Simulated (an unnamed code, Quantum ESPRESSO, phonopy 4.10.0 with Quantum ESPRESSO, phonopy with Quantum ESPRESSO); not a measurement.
Entries from a set of simulations; values are calculated unless marked as measured.

```cif
data_h2pb
_symmetry_space_group_name_H-M 'P-3m1'
_symmetry_Int_Tables_number 164
_cell_length_a 3.6628
_cell_length_b 3.6628
_cell_length_c 5.8604
_cell_angle_alpha 90.000
_cell_angle_beta 90.000
_cell_angle_gamma 120.000
_cell_volume 68.09
loop_
_atom_site_label
_atom_site_type_symbol
_atom_site_symmetry_multiplicity
_atom_site_Wyckoff_symbol
_atom_site_fract_x
_atom_site_fract_y
_atom_site_fract_z
_atom_site_occupancy
Pb1 Pb 1 a 0.00000 0.00000 0.00000 1
H1 H 2 d 0.33333 0.66667 0.15070 1
_calc_subject 'H2Pb (P-3m1): converging finite-displacement phonons'
_calc_method 'DFT PBEsol, scalar-relativistic, plane waves, PseudoDojo norm-conserving pseudopotentials (and 1 further level or step)'
_calc_program 'unnamed code, Quantum ESPRESSO 7.5 and phonopy 4.10.0 with Quantum ESPRESSO 7.5'
_calc_settings_of_one_run 'X PBEsol, P PseudoDojo norm-conserving, cutoff 64 Ry, smearing width 0.00735 Ry, 15×15×8 k-mesh, 1×1×1 supercell, displacement 0.1 Å, n displaced cells 3'
_calc_notes 'The structure was built from a prototype and need not be the compound’s stable phase. Every level has imaginary modes at the zone centre, so this structure is a saddle point. Only the limit of small shifts gives harmonic frequencies; anharmonic terms grow as the square of the shift, soonest in soft modes. Linewidths and thermal expansion are left out. Spin-orbit coupling is left out, which can matter for the heavy elements here. In a metal the frequencies hang on the k mesh and the smearing, most of all near Kohn anomalies.'
_calc_space_group_after_relaxation 'P-3m1'
_calc_highest_and_lowest_optical_mode_quantum_espresso_pbesol_pseudodojo_64_shift_0p1_a '778 and -206 cm⁻¹'
_calc_highest_and_lowest_optical_mode_quantum_espresso_pbesol_pseudodojo_64_shift_0p2_a '784 and -142 cm⁻¹'
_calc_highest_optical_zone_centre_mode_no_lo_to_term_first_level '777.5 cm⁻¹'
```

Measured cost of this study's runs, whether or not they are used above (PBEsol, H2Pb, 3 atoms), all on 2 threads of Arm Neoverse V1, shared host:

| program | run | k-mesh | cutoff | supercell | runs | wall time |
| --- | --- | --- | --- | --- | --- | --- |
| unnamed code | SCF | 6×6×4 | 420 eV | – | 1 | 0.9 s |

[Host names and launcher messages were left out of these logs when they were recorded.]

[Logs are printed without paths, hosts, clocks, repeated set-up lines and the standing remarks that a program may print on its own settings, such as how far it seeks lower states.]

[Hosts, paths, dates, database ids (printed as entryN), source tags and the programs' standing remarks are cut or masked in the printed files.]
